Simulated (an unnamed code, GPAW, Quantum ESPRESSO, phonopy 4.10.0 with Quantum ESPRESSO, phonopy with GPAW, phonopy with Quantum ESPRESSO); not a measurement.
**BiH3 (Pm-3m): converging finite-displacement phonons**

Aim: how the phonons of BiH3 (Pm-3m) from displaced cells move with one setting.

Program: Quantum ESPRESSO 7.5. Level of theory: DFT LDA, scalar-relativistic, plane waves, JTH PAW pseudopotentials (first level). Results are calculated unless marked as measured.

The structure was built from a prototype and need not be the compound's stable phase.

### 1. The starting structure

The structure is cubic, space group Pm-3m (No. 221). The conventional cell has a = 4.714 Å, b = 4.714 Å, c = 4.714 Å, α = 90.00°, β = 90.00°, γ = 90.00°. Nearest to Bi lie 6 H at 2.36 Å. Nearest to H lie 2 Bi at 2.36 Å. Farther neighbours are not listed.

As a file:

```cif
data_structure
_symmetry_space_group_name_H-M 'Pm-3m'
_symmetry_Int_Tables_number 221
_cell_length_a 4.7142
_cell_length_b 4.7142
_cell_length_c 4.7142
_cell_angle_alpha 90.000
_cell_angle_beta 90.000
_cell_angle_gamma 90.000
_cell_volume 104.77
loop_
_atom_site_label
_atom_site_type_symbol
_atom_site_symmetry_multiplicity
_atom_site_Wyckoff_symbol
_atom_site_fract_x
_atom_site_fract_y
_atom_site_fract_z
_atom_site_occupancy
Bi1 Bi 1 a 0.00000 0.00000 0.00000 1
H1 H 3 d 0.50000 0.00000 0.00000 1
```

### 2. A probe with smearing

A cheap run with smearing and empty bands tells whether the crystal has a gap, which sets the smearing width and the k meshes later on.

This step: DFT LDA, scalar-relativistic, plane waves, PAW; PAW set soft_1 (unnamed code).

The input, input.yaml:

```yaml
crystal:
  lattice:
    - [4.7142, 0.0, 0.0]
    - [0.0, 4.7142, 0.0]
    - [0.0, 0.0, 4.7142]
  atoms:
    - { symbol: Bi, position: [0.0, 0.0, 0.0] }
    - { symbol: H, position: [0.5, 0.0, 0.0] }
    - { symbol: H, position: [0.0, 0.5, 0.0] }
    - { symbol: H, position: [0.0, 0.0, 0.5] }
kpoints:
  mp_grid: { grid: [4, 4, 4] }
hamiltonian:
  xc: lda
  pseudopotentials: { kind: paw, paw: { folder: soft_1 }, xc_functional: pbe }
scf:
  occupations: { method: gaussian, width: 0.1 }
output:
  forces: true
  stress: true
  eigenvalues: true
```

Run with:

```bash
> dft run input.yaml --threads 4 --pin off --max-ram 9216MiB --backend cpu --events-out ev --progress --plain --runs-dir out
```

Numbers of over 12 decimals in the logs are rounded to 6 here.

Output:

```text
Engine: dft, x86_64-unknown-linux-gnu
Pseudopotentials: kind: paw
Pseudopotential: Bi, paw, valence charge 15, recommended cutoff 420 eV (normal), soft_1/Bi.paw
Pseudopotential: H, paw, valence charge 1, recommended cutoff 420 eV (normal), soft_1/H.paw
Functional definition: SPW92
  exchange = slater_x
  correlation = pw_c
Crystal: 4 atoms, lattice volume = 104.767 Å³
Basis set: ecut = 420 eV, 2103 PW (Γ)
Bands: 13, of which v1, the nominal top of the filled ones, is band 9 counted from 1 (8 counted from 0)
Symmetry: 48 space group operations
Space group: Pm-3m (ITA 221), of the structure as read, at distance tolerance 4.7e-5 Å
k-points: 10 of 64
Non-local potential: Bi, projectors of the file, l = 0: 2, l = 1: 2, l = 2: 2, l = 3: 1
Non-local potential: H, projectors of the file, l = 0: 2, l = 1: 1
PAW form: soft (Blöchl's): semilocal exchange-correlation on the pseudo side does not see the compensation charge
[...]
E_smearing   = -0.011832  (= −TS)
  E_closure    = 0.000000  (closes the sum)
  Σ components = -12131.253692   (vs F -12131.253692, Δ=0.00e0)
--- Forces (eV/Å), atoms counted from 1 ---
  atom   1  Bi    -0.00000000     0.00000000     0.00000000
  atom   2  H     -0.00000000    -0.00000000     0.00000000
  atom   3  H      0.00000000     0.00000000     0.00000000
  atom   4  H      0.00000000     0.00000000     0.00000000
  max |Σ_I F_I| component: 2.92e-31 eV/Å
--- Stress (GPa, compression-positive) ---
       -6.620965       0.000000       0.000000
        0.000000      -6.620965       0.000000
        0.000000       0.000000      -6.620965
  P = ⅓ Tr σ = -6.6210 GPa (-66.210 kbar)
--- Band table (eV; the first three rows and the last of 10) ---
  k-point 0: bands = [... 5 lower, -10.9357, -0.6560, -0.6560, 0.2235, 0.2235, 0.2235, 0.3969, 7.0185]
  k-point 1: bands = [... 5 lower, -10.8201, -2.7172, -0.6118, 0.1354, 0.3339, 0.3339, 3.5490, 6.2871]
  k-point 2: bands = [... 5 lower, -10.6930, -3.7040, -0.5666, 0.2582, 0.4529, 0.4529, 5.0010, 7.0472]
  k-point 9: bands = [... 5 lower, -10.1828, -3.4022, -3.4022, -3.4022, 4.8187, 4.8187, 4.8187, 6.4086]
[key lines of the parts left out:]
SCF converged after 8 iterations
Free energy (F): -12131.253692 eV
Fermi energy:    0.243896 eV
```

Wall time 1.3 s (4 threads of AMD EPYC (Zen 3), shared host); peak memory 0.32 GiB; 2.9 s of CPU time.

Worked out from the results:

```
pressure          : -6.621 GPa
volume per atom   : 26.19 Å³
gap on the k-mesh : 0 eV
```

No gap opens on this mesh, so smearing is kept; the start stands at -6.6 GPa.

### 3. The level's own cell, Quantum ESPRESSO LDA

A level has its own equilibrium cell, which is sought here; levels that aren't relaxed below take the first one's cell. Plane waves with JTH PAW potentials: the basis doesn't move with the atoms and converges with the cutoff.

This step: DFT LDA, scalar-relativistic, plane waves, JTH PAW pseudopotentials (Quantum ESPRESSO 7.5).

The input, relax.py:

```python
import os
import numpy as np
from ase.io import read, write
from ase.calculators.espresso import Espresso, EspressoProfile
from ase.constraints import FixSymmetry
from ase.optimize import BFGS
from ase.filters import FrechetCellFilter

def calculator(label):
    return Espresso(profile=EspressoProfile(command='mpirun -n 4 pw.x -nk 4', pseudo_dir=os.path.abspath('pseudo')), directory=label,
                    pseudopotentials={'Bi': 'Bi.upf', 'H': 'H.upf'}, kpts=(10, 10, 10),
                    input_data=dict(ecutwfc=54.0, ecutrho=270.0, occupations='smearing', smearing='fd', degauss=0.00735, conv_thr=1e-10,
                                    mixing_beta=0.7, electron_maxstep=200, tprnfor=True, tstress=True, disk_io='none'))

atoms = read('POSCAR')
atoms.set_constraint(FixSymmetry(atoms, symprec=1e-3))
atoms.calc = calculator('relax')
opt = BFGS(FrechetCellFilter(atoms), trajectory='relax.traj')
if not opt.run(fmax=0.002, steps=80):
    raise RuntimeError('relaxation not converged')
print('cell', atoms.cell.cellpar().round(4), 'volume per atom', round(atoms.get_volume() / len(atoms), 4))
```

The input, POSCAR:

```
Bi H 
 1.0000000000000000
     4.7141999999999999    0.0000000000000000    0.0000000000000000
     0.0000000000000000    4.7141999999999999    0.0000000000000000
     0.0000000000000000    0.0000000000000000    4.7141999999999999
 Bi  H  
   1   3
Direct
  0.0000000000000000  0.0000000000000000  0.0000000000000000
  0.5000000000000000  0.0000000000000000  0.0000000000000000
  0.0000000000000000  0.5000000000000000  0.0000000000000000
  0.0000000000000000  0.0000000000000000  0.5000000000000000
```

Run with:

```bash
> python relax.py
```

Output:

```text
[clock times left out]
Step          Energy          fmax
BFGS:    0   -12065.584363        1.214430
BFGS:    1   -12065.645507        1.189094
BFGS:    2   -12066.244003        0.839197
BFGS:    3   -12066.595158        0.357995
BFGS:    4   -12066.644596        0.099103
BFGS:    5   -12066.651610        0.008782
BFGS:    6   -12066.651466        0.001978
cell [ 4.1225  4.1225  4.1225 90.     90.     90.    ] volume per atom 17.5151
```

The steps of the relaxation:

| step | energy less that of the first step (eV) | volume (Å³) |
| --- | --- | --- |
| 1 | 0.0000 | 104.77 |
| 2 | -0.0611 | 103.41 |
| 3 | -0.6596 | 89.01 |
| 4 | -1.0108 | 76.61 |
| 5 | -1.0602 | 68.52 |
| 6 | -1.0672 | 70.20 |
| 7 | -1.0671 | 70.06 |

```csv
cell as run,before,after,change
a (Å),4.714,4.122,-12.6 %
b (Å),4.714,4.122,-12.6 %
c (Å),4.714,4.122,-12.6 %
volume (Å³/atom),26.19,17.52,-33.1 %
```

The relaxed structure:

```cif
data_structure
_symmetry_space_group_name_H-M 'P 1'
_symmetry_Int_Tables_number 1
_cell_length_a 4.1225
_cell_length_b 4.1225
_cell_length_c 4.1225
_cell_angle_alpha 90.000
_cell_angle_beta 90.000
_cell_angle_gamma 90.000
_cell_volume 70.06
loop_
_atom_site_label
_atom_site_type_symbol
_atom_site_fract_x
_atom_site_fract_y
_atom_site_fract_z
_atom_site_occupancy
Bi1 Bi 0.00000 0.00000 0.00000 1
H2 H 0.50000 0.00000 0.00000 1
H3 H 0.00000 0.50000 0.00000 1
H4 H 0.00000 0.00000 0.50000 1
```

Numbers from this step:

```
volume per atom : 17.52 Å³
```

The cutoff is raised for this step, since the stress converges more slowly than the forces and a low one would shrink the cell.

### 4. Forces on displaced atoms, Quantum ESPRESSO LDA (own cell)

At the zone centre all cells move alike, so single atoms of the unit cell are moved, by 0.02 Å along the few directions that symmetry leaves unlike. A plane-wave run of another program serves as the yardstick of the series.

The input, forces.py:

```python
import os
import numpy as np
from ase.io import read, write
from ase.calculators.espresso import Espresso, EspressoProfile
from glob import glob

def calculator(label):
    return Espresso(profile=EspressoProfile(command='mpirun -n 4 pw.x -nk 4', pseudo_dir=os.path.abspath('pseudo')), directory=label,
                    pseudopotentials={'Bi': 'Bi.upf', 'H': 'H.upf'}, kpts=(10, 10, 10),
                    input_data=dict(ecutwfc=40.0, ecutrho=200.0, occupations='smearing', smearing='fd', degauss=0.00735, conv_thr=1e-10,
                                    mixing_beta=0.7, electron_maxstep=200, tprnfor=True, tstress=False, disk_io='none'))

forces = []
for name in sorted(glob('POSCAR-*')):
    atoms = read(name, format='vasp')
    atoms.calc = calculator(name.replace('POSCAR', 'disp'))
    forces.append(atoms.get_forces())
    print(name, 'energy', round(atoms.get_potential_energy(), 6), 'eV  largest force', round(float(abs(forces[-1]).max()), 5), 'eV/A', flush=True)
np.save('forces.npy', np.array(forces))
```

The input, POSCAR:

```
Bi H 
 1.0000000000000000
     4.1224693000000006    0.0000000000000000    0.0000000000000000
     0.0000000000000000    4.1224693000000006    0.0000000000000000
     0.0000000000000000    0.0000000000000000    4.1224693000000006
 Bi  H  
   1   3
Direct
  0.0000000000000000  0.0000000000000000  0.0000000000000000
  0.5000000000000000  0.0000000000000000  0.0000000000000000
  0.0000000000000000  0.5000000000000000  0.0000000000000000
  0.0000000000000000  0.0000000000000000  0.5000000000000000
```

The input, displace.py:

```python
import phonopy
from phonopy.interface.calculator import read_crystal_structure, write_supercells_with_displacements

cell, info = read_crystal_structure('POSCAR', interface_mode='vasp')
ph = phonopy.Phonopy(cell, supercell_matrix=[1, 1, 1], primitive_matrix='P')
ph.generate_displacements(distance=0.02)
write_supercells_with_displacements('vasp', ph.supercell, ph.supercells_with_displacements)
ph.save('phonopy_disp.yaml')
print(len(ph.supercells_with_displacements), 'displaced supercells of', len(ph.supercell), 'atoms')
```

Run with:

```bash
> python displace.py
> python forces.py
```

Output:

```text
POSCAR-001 energy -12066.618146 eV  largest force 0.11291 eV/A
POSCAR-002 energy -12066.617817 eV  largest force 0.08083 eV/A
```

The largest force components lie between 0.081 and 0.11 eV/Å. The forces are taken at 40 Ry, well under the cutoff of the relaxation, so they carry a larger basis error.

### 5. Force constants by phonopy, Quantum ESPRESSO LDA (own cell)

Forces over shifts give the constants, symmetry fills in the rest, and the drift of the forces is removed so that the acoustic modes vanish at Γ.

The input, phonons.py:

```python
import numpy as np
import phonopy

ph = phonopy.load('phonopy_disp.yaml', produce_fc=False, is_nac=False)
f = np.load('forces.npy')
ph.forces = f - f.mean(axis=1, keepdims=True)
ph.produce_force_constants()
ph.symmetrize_force_constants()
ph.run_qpoints([[0, 0, 0]])
print('THz', np.round(ph.qpoints.frequencies[0], 3))
ph.set_irreps([0, 0, 0], degeneracy_tolerance=0.05)
ph.show_irreps()
```

Run with:

```bash
> python phonons.py
```

Output:

```text
THz [-37.257 -37.257 -37.257  -0.     -0.      0.     13.338  13.338  13.338
  13.856  13.856  13.856]

-------------------------------
  Irreducible representations
-------------------------------
q-point: [0. 0. 0.]
Point group: m-3m
Point group at q-point: m-3m

Original rotation matrices:

     1         2         3         4         5         6
 --------  --------  --------  --------  --------  --------
  1  0  0  -1  0  0   0 -1  0   0  1  0  -1  0  0   1  0  0
  0  1  0   0 -1  0   1  0  0  -1  0  0   0 -1  0   0  1  0
  0  0  1   0  0 -1   0  0  1   0  0 -1   0  0  1   0  0 -1

     7         8         9        10        11        12
 --------  --------  --------  --------  --------  --------
  0  1  0   0 -1  0   1  0  0  -1  0  0   0 -1  0   0  1  0
 -1  0  0   1  0  0   0 -1  0   0  1  0  -1  0  0   1  0  0
  0  0  1   0  0 -1   0  0 -1   0  0  1   0  0 -1   0  0  1

    13        14        15        16        17        18
 --------  --------  --------  --------  --------  --------
 -1  0  0   1  0  0   0  1  0   0 -1  0   0  0  1   0  0 -1
  0  1  0   0 -1  0   1  0  0  -1  0  0   1  0  0  -1  0  0
  0  0 -1   0  0  1   0  0 -1   0  0  1   0  1  0   0 -1  0

    19        20        21        22        23        24
 --------  --------  --------  --------  --------  --------
  0  0  1   0  0 -1   0  0  1   0  0 -1   0  0  1   0  0 -1
  0 -1  0   0  1  0  -1  0  0   1  0  0   0  1  0   0 -1  0
  1  0  0  -1  0  0   0 -1  0   0  1  0  -1  0  0   1  0  0

    25        26        27        28        29        30
 --------  --------  --------  --------  --------  --------
  0  0 -1   0  0  1   0  0 -1   0  0  1   0  0 -1   0  0  1
  1  0  0  -1  0  0   0 -1  0   0  1  0  -1  0  0   1  0  0
  0 -1  0   0  1  0  -1  0  0   1  0  0   0  1  0   0 -1  0

    31        32        33        34        35        36
 --------  --------  --------  --------  --------  --------
  0  0 -1   0  0  1   0  1  0   0 -1  0   1  0  0  -1  0  0
[...]
37        38        39        40        41        42
 --------  --------  --------  --------  --------  --------
[...]
43        44        45        46        47        48
 --------  --------  --------  --------  --------  --------
[...]
Transformation matrix:

 1.000  0.000  0.000
 0.000  1.000  0.000
 0.000  0.000  1.000

Rotation matrices after transformation matrix:

     E         i        C4        S4       C4^2       sgh
 --------  --------  --------  --------  --------  --------
[...]
C4        S4       C4^2       sgh       C2        sgd
 --------  --------  --------  --------  --------  --------
[...]
C4^2       sgh       C2        sgd       C3        S6
 --------  --------  --------  --------  --------  --------
[...]
C2        sgd       C3        S6        C4        S4
 --------  --------  --------  --------  --------  --------
[...]
C3        S6        C2        sgd       C3        S6
 --------  --------  --------  --------  --------  --------
[...]
C4        S4        C3        S6        C4        S4
 --------  --------  --------  --------  --------  --------
[...]
0  1  0   0 -1  0   0  0  1   0  0 -1   0  0  1   0  0 -1
  1  0  0  -1  0  0   1  0  0  -1  0  0   0 -1  0   0  1  0

    C3        S6        C2        sgd       C3        S6
 --------  --------  --------  --------  --------  --------
  0 -1  0   0  1  0  -1  0  0   1  0  0   0 -1  0   0  1  0
  0  0  1   0  0 -1   0  0  1   0  0 -1   0  0 -1   0  0  1
 -1  0  0   1  0  0   0  1  0   0 -1  0   1  0  0  -1  0  0

    C2        sgd       C3        S6        C4        S4
 --------  --------  --------  --------  --------  --------
 -1  0  0   1  0  0   0  1  0   0 -1  0   1  0  0  -1  0  0
  0  0 -1   0  0  1   0  0 -1   0  0  1   0  0 -1   0  0  1
  0 -1  0   0  1  0  -1  0  0   1  0  0   0  1  0   0 -1  0

Character table:

  1 ( -37.257): T1u
    ( 3,   0.0) ( 3, 180.0) ( 1,   0.0) ( 1, 180.0) ( 1, 180.0) ( 1,   0.0)
    ( 1,   0.0) ( 1, 180.0) ( 1, 180.0) ( 1,   0.0) ( 1, 180.0) ( 1,   0.0)
    ( 1, 180.0) ( 1,   0.0) ( 1, 180.0) ( 1,   0.0) ( 0,   0.0) ( 0,   0.0)
    ( 1, 180.0) ( 1,   0.0) ( 0,   0.0) ( 0,   0.0) ( 1,   0.0) ( 1, 180.0)
    ( 0,   0.0) ( 0,   0.0) ( 1, 180.0) ( 1,   0.0) ( 0,   0.0) ( 0,   0.0)
    ( 1,   0.0) ( 1, 180.0) ( 0,   0.0) ( 0,   0.0) ( 1,   0.0) ( 1, 180.0)
    ( 0,   0.0) ( 0,   0.0) ( 1, 180.0) ( 1,   0.0) ( 0,   0.0) ( 0,   0.0)
    ( 1, 180.0) ( 1,   0.0) ( 0,   0.0) ( 0,   0.0) ( 1,   0.0) ( 1, 180.0)

  4 (  -0.000): T1u
    ( 3,   0.0) ( 3, 180.0) ( 1,   0.0) ( 1, 180.0) ( 1, 180.0) ( 1,   0.0)
    ( 1,   0.0) ( 1, 180.0) ( 1, 180.0) ( 1,   0.0) ( 1, 180.0) ( 1,   0.0)
    ( 1, 180.0) ( 1,   0.0) ( 1, 180.0) ( 1,   0.0) ( 0,   0.0) ( 0,   0.0)
    ( 1, 180.0) ( 1,   0.0) ( 0,   0.0) ( 0,   0.0) ( 1,   0.0) ( 1, 180.0)
    ( 0,   0.0) ( 0,   0.0) ( 1, 180.0) ( 1,   0.0) ( 0,   0.0) ( 0,   0.0)
    ( 1,   0.0) ( 1, 180.0) ( 0,   0.0) ( 0,   0.0) ( 1,   0.0) ( 1, 180.0)
    ( 0,   0.0) ( 0,   0.0) ( 1, 180.0) ( 1,   0.0) ( 0,   0.0) ( 0,   0.0)
    ( 1, 180.0) ( 1,   0.0) ( 0,   0.0) ( 0,   0.0) ( 1,   0.0) ( 1, 180.0)

  7 (  13.338): T2u
[...]
10 (  13.856): T1u
    ( 3,   0.0) ( 3, 180.0) ( 1,   0.0) ( 1, 180.0) ( 1, 180.0) ( 1,   0.0)
    ( 1,   0.0) ( 1, 180.0) ( 1, 180.0) ( 1,   0.0) ( 1, 180.0) ( 1,   0.0)
    ( 1, 180.0) ( 1,   0.0) ( 1, 180.0) ( 1,   0.0) ( 0,   0.0) ( 0,   0.0)
    ( 1, 180.0) ( 1,   0.0) ( 0,   0.0) ( 0,   0.0) ( 1,   0.0) ( 1, 180.0)
    ( 0,   0.0) ( 0,   0.0) ( 1, 180.0) ( 1,   0.0) ( 0,   0.0) ( 0,   0.0)
    ( 1,   0.0) ( 1, 180.0) ( 0,   0.0) ( 0,   0.0) ( 1,   0.0) ( 1, 180.0)
    ( 0,   0.0) ( 0,   0.0) ( 1, 180.0) ( 1,   0.0) ( 0,   0.0) ( 0,   0.0)
    ( 1, 180.0) ( 1,   0.0) ( 0,   0.0) ( 0,   0.0) ( 1,   0.0) ( 1, 180.0)
```

Numbers from this step:

```yaml
highest_optical_zone_centre_mode_no_lo_to_term: 462.2 cm⁻¹
lowest_optical_zone_centre_mode: -1243 cm⁻¹
```

No LO-TO term; unit eigenvectors of the mass-weighted matrix. Modes at Γ, with each element's share of the kinetic energy (negative means imaginary):

```
mode  frequency (cm⁻¹)  symmetry  Bi %  H %
   1           -1242.8       T1u     0  100
   2           -1242.8       T1u     0  100
   3           -1242.8       T1u     0  100
   4               0.0       T1u    99    1
   5               0.0       T1u    99    1
   6               0.0       T1u    99    1
   7             444.9       T2u     0  100
   8             444.9       T2u     0  100
   9             444.9       T2u     0  100
  10             462.2       T1u     1   99
  11             462.2       T1u     1   99
  12             462.2       T1u     1   99
```

Displacements in mode 2 (-1242.8 cm⁻¹), the largest set to 1:
```
Bi1 0.00 0.00 0.00
H2  0.00 0.00 0.00
H3  0.00 1.00 0.00
H4  0.00 0.00 0.85
```

Displacements in mode 12 (462.2 cm⁻¹), the largest set to 1:
```
Bi1  0.00 -0.01  0.00
H2   0.00  1.00  0.14
H3   0.00 -0.01  0.14
H4   0.00  1.00  0.00
```

The lowest optical mode at Γ is imaginary, 1243i cm⁻¹.

### 6. Displaced cells, grid spacing 0.13 Å

On a coarse grid the energy ripples as an atom moves between points, which second derivatives magnify. Atomic orbitals (szp(dzp)) on a grid make a smaller and less complete basis than plane waves.

This step: DFT LDA, scalar-relativistic, numerical atomic orbitals (szp(dzp)), GPAW PAW setups (GPAW 26.7.0).

The input, forces.py:

```python
import os
import numpy as np
from ase.io import read, write
from gpaw import GPAW, FermiDirac
from glob import glob
from ase.parallel import parprint, world

def calculator(label):
    return GPAW(mode='lcao', basis='szp(dzp)', h=0.13, xc='LDA', kpts={'size': (10, 10, 10), 'gamma': True},
                occupations=FermiDirac(0.1), convergence={'density': 1e-7}, maxiter=200, txt=label + '.txt')

forces = []
for name in sorted(glob('POSCAR-*')):
    atoms = read(name, format='vasp')
    atoms.calc = calculator(name.replace('POSCAR', 'disp'))
    forces.append(atoms.get_forces())
    parprint(name, 'energy', round(atoms.get_potential_energy(), 6), 'eV  largest force', round(float(abs(forces[-1]).max()), 5), 'eV/A', flush=True)
if world.rank == 0:
    np.save('forces.npy', np.array(forces))
```

POSCAR is that of step 4.

displace.py is that of step 4.

Run with:

```bash
> python displace.py
> mpirun -n 4 gpaw python forces.py
```

Output:

```text
POSCAR-001 energy -12.110743 eV  largest force 0.1218 eV/A
POSCAR-002 energy -12.110165 eV  largest force 0.08779 eV/A
```

The largest force components lie between 0.088 and 0.12 eV/Å.

(Continued in part 2 of 3.)

[Host names and launcher messages were left out of these logs when they were recorded.]

[Logs are printed without paths, hosts, clocks, repeated set-up lines and the standing remarks that a program may print on its own settings, such as how far it seeks lower states.]

[Hosts, paths, dates, database ids (printed as entryN), source tags and the programs' standing remarks are cut or masked in the printed files.]
